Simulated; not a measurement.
# Screened interactions in CuF2 (1T sheet)

How strongly is the local Coulomb interaction screened in CuF2 (1T sheet)?

Calculated with an electronic-structure code; non-magnetic PBEsol, then constrained RPA, plane waves, PAW.

## Step 1: The structure

The cell holds 3 atoms: 1 Cu and 2 F. Its edges and angles: a = 3.136 Å, b = 3.136 Å, c = 28.816 Å, α = 90.0°, β = 90.0°, γ = 120.0°. Vacuum lies along c.

The structure was relaxed with PBEsol. The structure was generated from a model, not taken from a measurement. The runs that relaxed it are not among those shown. The program's search for lower electronic states was switched off, so nothing shows that the state found is the lowest. The default PAW set here is soft_2. Its files were made with PBE. The Coulomb interaction is cut off across the vacuum.

## Step 2: PBEsol bands and orbital weights

This step: DFT, PBEsol, plane waves, PAW.

The input, input.yaml:

```yaml
crystal:
  lattice:
    - [0.0, -2.21760441, 2.21760441]
    - [2.21760441, 0.0, -2.21760441]
    - [16.63717949, 16.63717949, 16.63717949]
  atoms:
    - { symbol: Cu, position: [0.0, 0.0, 0.3211399461] }
    - { symbol: F, position: [0.3333333333, 0.6666666667, 0.3524955676] }
    - { symbol: F, position: [0.6666666667, 0.3333333333, 0.2897843245] }
  periodic: [true, true, false]
kpoints:
  mp_grid: { grid: [12, 12, 1] }
  band_path:
    path:
      - [0.0, 0.0, 0.0]
      - [0.5, 0.0, 0.0]
      - [0.33333333, 0.33333333, 0.0]
      - [0.0, 0.0, 0.0]
    npoints: 10
hamiltonian:
  xc: pbesol
scf:
  occupations: { method: gaussian, width: 0.08 }
  n_extra_bands: 19
  max_iter: 150
  lower_state_search: "off"
output:
  eigenvalues: true
  forces: true
  stress: true
  fatbands: true
  write_density: true
  write_potential: true
  elf: true
  volumetric_format: npy
```

Launch:

```console
dft run input.yaml --threads 4 --pin off --max-ram 14745MiB --backend cpu --events-out ev --progress --plain --runs-dir out
```

Numbers of over 12 decimals in the logs are rounded to 6 here.

Log:

```text
scf.n_extra_bands = 19 over 17 filled bands (N_el = 33.0): the run solves 36 bands
Engine: dft, aarch64-unknown-linux-gnu
Pseudopotentials: kind: paw
Pseudopotential: Cu, paw, valence charge 19, recommended cutoff 420 eV (normal), Cu.paw
Pseudopotential: F, paw, valence charge 7, recommended cutoff 420 eV (normal), F.paw
Functional definition: PBEsol
  exchange = pbesol_x
  correlation = pbesol_c
Crystal: 3 atoms, lattice volume = 245.453 Å³
Basis set: ecut = 420 eV, 4777 PW (Γ), exchange–correlation on 48×48×400 points (8 copies of the dense FFT grid, shifted against one another)
Bands: 36, of which v1, the nominal top of the filled ones, is band 17 counted from 1 (16 counted from 0)
Symmetry: 12 space group operations
Space group: P-3m1 (ITA 164), of the structure as read, at distance tolerance 6.3e-5 Å
k-points: 19 of 144
Non-local potential: Cu, projectors of the file, l = 0: 3, l = 1: 2, l = 2: 3, l = 3: 1
Non-local potential: F, projectors of the file, l = 0: 2, l = 1: 2, l = 2: 1
PAW form: soft (Blöchl's): semilocal exchange-correlation on the pseudo side does not see the compensation charge
PAW frozen core: Cu, regenerated for the run's functional, and the local potential with it (the file was generated under x = pbe(κ = 0.804, μ = 0.219515), c = pbe(β = 0.066725))
PAW frozen core: F, regenerated for the run's functional, and the local potential with it (the file was generated under x = pbe(κ = 0.804, μ = 0.219515), c = pbe(β = 0.066725))
PAW one-centre angular grid: Cu, 590 points (default); XC on 64 Gauss nodes
PAW one-centre angular grid: F, 110 points (default); XC on 64 Gauss nodes
Initial density: superposition of atomic densities (neutral atoms: chi_scale 0, normalization atom), corrected by the library's trained network
Initial wavefunctions: pseudopotential atomic-orbital guess
Functional: x = pbesol(κ = 0.804, μ = 0.123457), c = pbesol(β = 0.046)
SCF iter   1: F=—  HF=-8188.007931 eV  |F-HF|=—  |Δ(HF+E_count)|=         —  Δρ=6.50e-3  dr2=6.57e-2  ethr=1.77e-3  ⟨swp⟩=7.9  Hψ=4104  notcnv=0  defer=140
preconditioner: auto → LDOS  [metal: Δε(μ)=0.016 eV  Ē_g=18.458 eV  σ=0.080 eV  W_gap=0.11  n_scr=16 (ndim 8)  ℏωp=11.9 eV  f_vac=0.845  D(μ)=6.80/eV (n_scr^D=20)  β→1.0]
SCF iter   2: F=—  HF=-8188.007673 eV  |F-HF|=—  |Δ(HF+E_count)|=   2.59e-4  Δρ=6.74e-3  dr2=5.21e-2  ethr=1.99e-4  ⟨swp⟩=2.9  Hψ=1462  notcnv=0  defer=221
SCF iter   3: F=—  HF=-8187.989857 eV  |F-HF|=—  |Δ(HF+E_count)|=   1.78e-2  Δρ=1.66e-3  dr2=5.22e-3  ethr=1.58e-4  ⟨swp⟩=3.4  Hψ=1114  notcnv=0  defer=221
SCF iter   4: F=—  HF=-8187.991520 eV  |F-HF|=—  |Δ(HF+E_count)|=   1.66e-3  Δρ=1.67e-3  dr2=4.94e-3  ethr=1.58e-5  ⟨swp⟩=2.0  Hψ=655  notcnv=0  defer=221
SCF iter   5: F=—  HF=-8187.991672 eV  |F-HF|=—  |Δ(HF+E_count)|=   1.52e-4  Δρ=1.42e-3  dr2=3.48e-3  ethr=1.50e-5  ⟨swp⟩=1.9  Hψ=591  notcnv=0  defer=221
SCF iter   6: F=—  HF=-8187.991226 eV  |F-HF|=—  |Δ(HF+E_count)|=   4.46e-4  Δρ=2.54e-4  dr2=1.07e-4  ethr=1.05e-5  ⟨swp⟩=2.5  Hψ=804  notcnv=0  defer=221
SCF iter   7: F=—  HF=-8187.991426 eV  |F-HF|=—  |Δ(HF+E_count)|=   2.00e-4  Δρ=8.46e-5  dr2=1.67e-5  ethr=3.24e-7  ⟨swp⟩=2.6  Hψ=944  notcnv=0  defer=221
SCF iter   8: F=—  HF=-8187.991373 eV  |F-HF|=—  |Δ(HF+E_count)|=   5.27e-5  Δρ=1.52e-5  dr2=3.10e-7  ethr=5.05e-8  ⟨swp⟩=3.0  Hψ=1002  notcnv=0  defer=221
iter 9 met the thresholds in force, and the SCF goes on: an eigenvalue changes by 11.61 meV, over its tolerance of 10.00 meV (output.eigenvalues, Limitations)
SCF iter   9: F=-8187.991374 eV  HF=-8187.991374 eV  |F-HF|=1.39e-7  |Δ(HF+E_count)|=   1.19e-6  Δρ=2.11e-6  dr2=3.87e-9  ethr=3.03e-10  ⟨swp⟩=29.1  Hψ=7990  notcnv=0
SCF iter  10: F=-8187.991374 eV  HF=-8187.991374 eV  |F-HF|=3.88e-9  |Δ(HF+E_count)|=   1.37e-7  Δρ=3.06e-7  dr2=8.61e-11  ethr=1.17e-11  ⟨swp⟩=13.6  Hψ=4619  notcnv=0
SCF 1 converged in 10 iterations: F = -8187.991374 eV  dr2 = 8.61e-11
  greatest PAW one-centre occupation: 1.000 electrons in one spin orbital (limit 2), on the Cu atom at site 0 (counted from 0), in its partial waves of l = 0
NSCF: frozen V_eff on 31 k-points
WARN: The output density's exchange-correlation potential varies sharply where the density is thin. Do not read a vacuum level from v_tot or v_xc, or from such a field of the output density. On a cell that repeats whose density bears no net charge and no dipole along the vacuum's axis use v_es (v_loc + v_h of the components); under efield.dipole_correction with no amplitude use v_es + v_field, which holds any externa [...]
SCF converged after 10 iterations
an eigenvalue changed by more than its tolerance at an iteration that met the thresholds in force, so the SCF went on 1 time: the last check found none over its tolerance
Free energy (F): -8187.991374 eV
Harris-Foulkes:  -8187.991374 eV  (|F-HF|=3.88e-9)
Internal energy: -8187.968903 eV  (E = F + TS)
E sigma→0 (E₀):  -8187.980139 eV
Entropy (-TS):   -0.022471 eV (-7.490 meV/atom)
Fermi energy:    -7.192023 eV
--- Per-component energies (eV) ---
  E_band       = -1029.219084
  E_kinetic    = 705.669715
  E_local      = -79676.033151  (includes V_loc(G=0)·N_el)
  E_nonlocal   = 544.246055
  E_hartree    = 39146.287957
  E_xc         = -242.727339
  E_vxc        = -313.496298  (∫ρ·V_xc dr)
  E_paw        = -2014.483772  (= ΣΔE_a)
  E_vpaw       = -582.185225  (= ΣTr[D̂ρ^β])
  E_aug_tail   = 0.004538  (compensation charges beyond the density's cutoff)
  E_ewald      = 33348.776007
  E_core_change = 0.291087  (= ΣΔE_core)
  E_smearing   = -0.022471  (= −TS)
  E_closure    = -0.000000  (closes the sum)
  Σ components = -8187.991374   (vs F -8187.991374, Δ=0.00e0)
--- Forces (eV/Å), atoms counted from 1 ---
  atom   1  Cu    -0.00000000     0.00000000    -0.00000000
  atom   2  F      0.00579003     0.00579003     0.00579003
  atom   3  F     -0.00579003    -0.00579003    -0.00579003
  max |Σ_I F_I| component: 2.60e-18 eV/Å
--- 2D stress c σ (N/m, compression-positive) ---
        0.031133      -0.015566      -0.015566
       -0.015566       0.031133      -0.015566
       -0.015566      -0.015566       0.031133
  P = ½ c Tr σ = 0.0467 N/m
--- Band table (eV; the first three rows and the last of 19) ---
  k-point 0: bands = [... 13 lower, -8.8489, -8.1663, -6.9993, -6.9993, -3.2995, -0.8707 (-0.8707°), 0.0171 (-0.0318°?), 0.2548, ... 15 higher]
  k-point 1: bands = [... 13 lower, -8.7980, -8.1715, -7.0993, -7.0259, -3.0580, -0.7139 (-0.7140°), 0.1561 (0.1084°?), 0.4013, ... 15 higher]
  k-point 2: bands = [... 13 lower, -8.6940, -8.2132, -7.3362, -7.0866, -2.3968, -0.2725 (-0.2725°), 0.5709 (0.5277°?), 0.8350, ... 15 higher]
  k-point 18: bands = [... 13 lower, -8.4577, -8.4577, -7.5508, -7.5508, 1.7564, 3.9554, 4.4455, 4.4455, ... 15 higher]
  ° read free of the cell's end (the report's vacuum.weakly_bound_levels)
  °? not known for the slab's own: over its row's bound_up_to_ev there, or no deeper under its free states than its continued_xc_part_ev in size
```

Wall time 6.8 s (4 threads of Arm Neoverse V1, shared host); peak memory 0.63 GiB; 25 s of CPU time.

The electronic bands at the labelled points (eV, zero at the Fermi level):

| point | band 13 | band 14 | band 15 | band 16 | band 17 | band 18 | band 19 |
| --- | --- | --- | --- | --- | --- | --- | --- |
| Γ | -1.66 | -1.66 | -0.97 | 0.19 | 0.19 | 3.89 | 6.32 |
| halfway | -1.44 | -1.43 | -1.13 | -0.37 | 0.05 | 5.73 | 7.59 |
| M | -1.49 | -1.48 | -1.38 | -0.47 | 0.07 | 8.40 | 9.51 |
| halfway | -1.52 | -1.41 | -1.26 | -0.47 | -0.12 | 8.64 | 10.18 |
| K | -1.55 | -1.27 | -1.27 | -0.36 | -0.36 | 8.95 | 11.15 |
| halfway | -1.47 | -1.30 | -1.20 | -0.40 | -0.06 | 6.24 | 8.00 |
| Γ | -1.66 | -1.66 | -0.97 | 0.19 | 0.19 | 3.89 | 6.32 |

Of the projections kept (Cu 3d, F 2p), the largest for each band there; the rest of the weight can lie on other orbitals:

| point | band 13 | band 14 | band 15 | band 16 | band 17 | band 18 | band 19 |
| --- | --- | --- | --- | --- | --- | --- | --- |
| Γ | Cu 3d 1.00 | Cu 3d 1.00 | Cu 3d 0.80 | Cu 3d 0.65 | Cu 3d 0.65 | F 2p 0.08 | - |
| M | Cu 3d 0.99 | Cu 3d 1.00 | Cu 3d 0.89 | Cu 3d 0.69 | Cu 3d 0.65 | F 2p 0.15 | F 2p 0.01 |
| K | Cu 3d 1.00 | Cu 3d 0.87 | Cu 3d 0.87 | Cu 3d 0.70 | Cu 3d 0.70 | F 2p 0.15 | F 2p 0.01 |
| Γ | Cu 3d 1.00 | Cu 3d 1.00 | Cu 3d 0.80 | Cu 3d 0.65 | Cu 3d 0.65 | F 2p 0.08 | - |

ELF in the ca plane at fractional y = 0.333, with atoms of F within 0.2 Å of it. It is the smooth field of the valence electrons, not physical close to the nuclei.

Values, 5 rows by 16 columns, each cell a mean:
```
0.00 0.00 0.00 0.00 0.00 0.01 0.27 0.69 0.30 0.07 0.03 0.00 0.00 0.00 0.00 0.00
0.00 0.00 0.00 0.00 0.00 0.02 0.43 0.71 0.53 0.02 0.00 0.00 0.00 0.00 0.00 0.00
0.00 0.00 0.00 0.00 0.00 0.01 0.27 0.69 0.31 0.08 0.03 0.00 0.00 0.00 0.00 0.00
0.00 0.00 0.00 0.00 0.00 0.00 0.03 0.13 0.10 0.29 0.16 0.01 0.00 0.00 0.00 0.00
0.00 0.00 0.00 0.00 0.00 0.00 0.03 0.12 0.10 0.28 0.16 0.01 0.00 0.00 0.00 0.00
```
Columns run along c (16.0 Å, from fractional 0.03 to 0.58 of the cell), rows up along a (3.1 Å). Atoms in or near the plane, at fractional coordinates: F at (0.29, 0.67).

Electrostatic potential energy in the ca plane at fractional y = 0.333, with atoms of F within 0.2 Å of it. With pseudopotentials it is smooth inside the atoms' cores, unlike the true potential.

Ten even steps from '0' (-17 eV) to '9' (0 eV), each cell a mean:
```
99999999999999999998536667899999999999999999
99999999999999999994001788899999999999999999
99999999999999999992000688999999999999999999
99999999999999999994001778899999999999999999
99999999999999999999656667899999999999999999
99999999999999999999874336789999999999999999
99999999999999999999863015789999999999999999
99999999999999999999875346789999999999999999
```
Columns run along c (16.0 Å, from fractional 0.03 to 0.58 of the cell; values clipped at the 3rd and 97th percentile), rows up along a (3.1 Å). Atoms in or near the plane, at fractional coordinates: F at (0.29, 0.67).

## Step 3: Constrained RPA: Cu eg, bands v2 to v1, 6×6×1 mesh, medium accuracy

Constrained RPA screens the interaction with every transition except those inside the target bands, which a later many-body model would treat itself.

This step: constrained RPA on PBEsol, plane waves, PAW.

input.yaml, the sections that differ from step 2:

```yaml
kpoints:
  mp_grid: { grid: [12, 12, 1] }
output:
  crpa:
    kmesh: [6, 6, 1]
    target_bands: [v2, v1]
    projections: [{ species: Cu, l: d, shell: 3, orbitals: [dz2, dx2-y2] }]
  local_orbitals:
    kmesh: [12, 12, 1]
    orbitals: [{ species: Cu, l: d, shell: 3, orbitals: [dz2, dx2-y2] }]
    window: { bands: [v2, v1] }
    seedname: lo
# crystal, hamiltonian, scf: as in step 2
```

Log:

```text
[...]
Crystal: 3 atoms, lattice volume = 245.453 Å³
Basis set: ecut = 420 eV, 4777 PW (Γ)
Bands: 36, of which v1, the nominal top of the filled ones, is band 17 counted from 1 (16 counted from 0)
Symmetry: 12 space group operations
[...]
k-points: 19 of 144
[...]
SCF iter   1: F=—  HF=-8188.007965 eV  |F-HF|=—  |Δ(HF+E_count)|=         —  Δρ=6.50e-3  dr2=6.57e-2  ethr=1.77e-3  ⟨swp⟩=7.9  Hψ=4104  notcnv=0  defer=139
[...]
SCF iter   9: F=-8187.991495 eV  HF=-8187.991495 eV  |F-HF|=5.35e-8  |Δ(HF+E_count)|=   1.19e-6  Δρ=2.14e-6  dr2=4.04e-9  ethr=3.03e-10  ⟨swp⟩=20.0  Hψ=5413  notcnv=0
SCF 1 converged in 9 iterations: F = -8187.991495 eV  dr2 = 4.04e-9
[...]
NSCF: frozen V_eff on 22 k-points
[...]
cRPA screening: q 1/36
cRPA screening: q 2/36
cRPA screening: q 8/36 (q-point 3)
cRPA screening: q 14/36 (q-point 4)
cRPA screening: q 17/36 (q-point 8)
cRPA screening: q 23/36 (q-point 9)
cRPA screening: q 35/36 (q-point 15)
SCF converged after 9 iterations
Free energy (F): -8187.991495 eV
[...]
Internal energy: -8187.969024 eV  (E = F + TS)
E sigma→0 (E₀):  -8187.980259 eV
Entropy (-TS):   -0.022471 eV (-7.490 meV/atom)
Fermi energy:    -7.192016 eV
[...]
--- Band table (eV; the first three rows and the last of 19) ---
  k-point 0: bands = [... 13 lower, -8.8489, -8.1663, -6.9993, -6.9993, -3.2994, -0.8707, -0.0062, 0.2167, ... 15 higher]
  k-point 1: bands = [... 13 lower, -8.7980, -8.1715, -7.0993, -7.0259, -3.0578, -0.7140, 0.1330, 0.3631, ... 15 higher]
  k-point 2: bands = [... 13 lower, -8.6940, -8.2132, -7.3362, -7.0866, -2.3966, -0.2726, 0.5487, 0.7964, ... 15 higher]
  k-point 18: bands = [... 13 lower, -8.4577, -8.4577, -7.5508, -7.5508, 1.7564, 3.9560, 4.4455, 4.4455, ... 15 higher]
  the weakly bound empty levels are not read free of the cell's end (no_gap_told)
--- cRPA (band scheme, projected local orbitals): target bands 16..17 (1-based), 2 Wannier function(s), 6×6×1 mesh, 34 bands' worth read of 39 solved, ecut_chi 136.0 eV, v(q+G=0) probe_charge, pair densities all_electron ---
  bands read: the sum over 34 bands ends inside a degenerate multiplet in 2 slots, whose members it reads at an even weight; the widest, k=14: bands 34 to 35 (counted from 1) at 1/2 each
  χ-basis size per q: N_G = 817..927
  window electrons = 3.0000, filled by tetrahedron_uncorrected; constrained ε̄⁻¹(q = 0, 0) head = 0.776738; min gauge Gram eig = 0.5346
  Kanamori averages over each shell's own Wannier functions (sites counted from 0, functions from 1):
    Site 0, 3D, 2 of 5 d orbitals (Wannier functions 1, 2; wannier90's mr 1, 4):
      screened: U = 5.5295 eV, U' = 4.4460 eV, J = 0.5417 eV
      screened, to within: U = 8.1e-3 eV, U' = 8.1e-3 eV, J = 6.9e-4 eV
      bare: V = 18.5667 eV, V' = 16.9848 eV, J = 0.7909 eV
  Hermiticity witness max|P − P†| over intra, direct and exchange elements: 8.88e-15 eV (screened), 8.16e-18 eV (bare)
  Reality witness max|Im| over intra, direct and exchange elements: 2.15e-17 eV (screened), 1.69e-17 eV (bare)
```

It took 62 s on 4 threads; peak memory 1.4 GiB; 3.8 min of CPU time.

This step gave:

```
U                                                 : 5.530 eV
U prime (inter-orbital)                           : 4.446 eV
J                                                 : 0.5417 eV
bare V                                            : 18.57 eV
bare J                                            : 0.7909 eV
stated bound on U                                 : 0.008063 eV
U over bare V                                     : 0.2978
electrons in the window                           : 3.000
head of the constrained inverse dielectric matrix : 0.7767
least eigenvalue of the projection's overlap      : 0.5346
target functions                                  : 2
bands in the sums                                 : 34
r.m.s. miss of the model bands                    : 1.71e-5 eV
width of the target bands                         : 0.6769 eV
weight of the projected orbitals in the window    : 0.6815
```

On the Cu eg shell, screening brings the on-site interaction from 18.6 eV down to U = 5.53 eV.

Kanamori averages over each shell's functions. Crpa shells, by row:

| site | element | shell | orbitals | U (eV) | U' (eV) | J (eV) | bare V (eV) | bare V' (eV) | bare J (eV) | bound on U (eV) |
| --- | --- | --- | --- | --- | --- | --- | --- | --- | --- | --- |
| 1 | Cu | 3D | 2 | 5.53 | 4.446 | 0.5417 | 18.57 | 16.98 | 0.7909 | 0.008063 |

Density-density elements U_iijj, eV. U matrix, by row:

| orbital | Cu1 dz2 | Cu1 dx2-y2 |
| --- | --- | --- |
| Cu1 dz2 | 5.53 | 4.446 |
| Cu1 dx2-y2 | 4.446 | 5.53 |

Exchange elements U_ijji, eV. J matrix, by row:

| orbital | Cu1 dz2 | Cu1 dx2-y2 |
| --- | --- | --- |
| Cu1 dz2 | - | 0.542 |
| Cu1 dx2-y2 | 0.542 | - |

Projected local orbitals of the target window. Electronic bands along the path, in eV, zero at the Fermi level; # counts the bands kept:

| point | #1 | #2 |
| --- | --- | --- |
| Γ | 0.19 | 0.19 |
| halfway | -0.37 | 0.05 |
| M | -0.47 | 0.07 |
| halfway | -0.47 | -0.12 |
| K | -0.36 | -0.36 |
| halfway | -0.40 | -0.06 |
| Γ | 0.19 | 0.19 |

The same for Kohn-Sham, solved directly:

| point | #1 | #2 |
| --- | --- | --- |
| Γ | 0.19 | 0.19 |
| M | -0.47 | 0.07 |
| K | -0.36 | -0.36 |
| Γ | 0.19 | 0.19 |

The first set of electronic bands as a text plot (rows in eV):

```
    0.2 |***                                                 ****
    0.2 | ****                                             *****
    0.1 |     **
    0.1 |       **
    0.1 |   **    **    *******                          **
    0.0 |           ****       *
    0.0 |                                             ***  **
    0.0 |                       **
    0.0 |                         *
   -0.1 |                                           **
   -0.1 |     **
   -0.1 |                          *              **
   -0.2 |                                                **
   -0.2 |                           *          ***
   -0.2 |
   -0.2 |       **                   *       **
   -0.3 |                             **
   -0.3 |                                  **         ***
   -0.3 |                               *
   -0.4 |         **                     **
   -0.4 |                               *
   -0.4 |                             **   **       **
   -0.4 |           **               *       *******
   -0.5 |             ***************
         Γ                   M           K                      Γ
```

Onsite levels, by row:

| orbital | level less Fermi level (eV) |
| --- | --- |
| Cu1 dz2 | -0.2077 |
| Cu1 dx2-y2 | -0.2077 |

Largest distinct elements between sites. Hoppings, by row:

| from | to | cell | distance (Å) | t (eV) |
| --- | --- | --- | --- | --- |
| Cu1 dx2-y2 | Cu1 dx2-y2 | -1 -1 0 | 3.136 | 0.1201 |
| Cu1 dz2 | Cu1 dz2 | 0 -1 0 | 3.136 | 0.0827 |
| Cu1 dz2 | Cu1 dx2-y2 | -1 0 0 | 3.136 | 0.0648 |
| Cu1 dz2 | Cu1 dz2 | 1 1 0 | 3.136 | -0.0296 |
| Cu1 dx2-y2 | Cu1 dx2-y2 | -2 -2 0 | 6.272 | 0.0295 |
| Cu1 dz2 | Cu1 dz2 | 2 0 0 | 6.272 | 0.0236 |
| Cu1 dx2-y2 | Cu1 dx2-y2 | 0 -2 0 | 6.272 | 0.0119 |
| Cu1 dz2 | Cu1 dz2 | 1 -1 0 | 5.432 | 0.0104 |
| Cu1 dx2-y2 | Cu1 dz2 | 0 -2 0 | 6.272 | -0.0102 |
| Cu1 dx2-y2 | Cu1 dx2-y2 | 1 0 0 | 3.136 | 0.0078 |
| Cu1 dx2-y2 | Cu1 dx2-y2 | -2 -1 0 | 5.432 | 0.0076 |
| Cu1 dz2 | Cu1 dz2 | 2 2 0 | 6.272 | 0.006 |

(Part 1 of 2 ends here.)

[Paths, hosts, dates, memory and timing lines, banners, echoed tables and standing remarks are left out of the program output.]

[Logs are printed without paths, hosts, clocks, repeated set-up lines and the standing remarks that a program may print on its own settings, such as how far it seeks lower states.]

[Runs of the session that timed out or met a known fault of the program may be left out.]

[Hosts, paths, dates, database ids (printed as entryN), source tags and the programs' standing remarks are cut or masked in the printed files.]
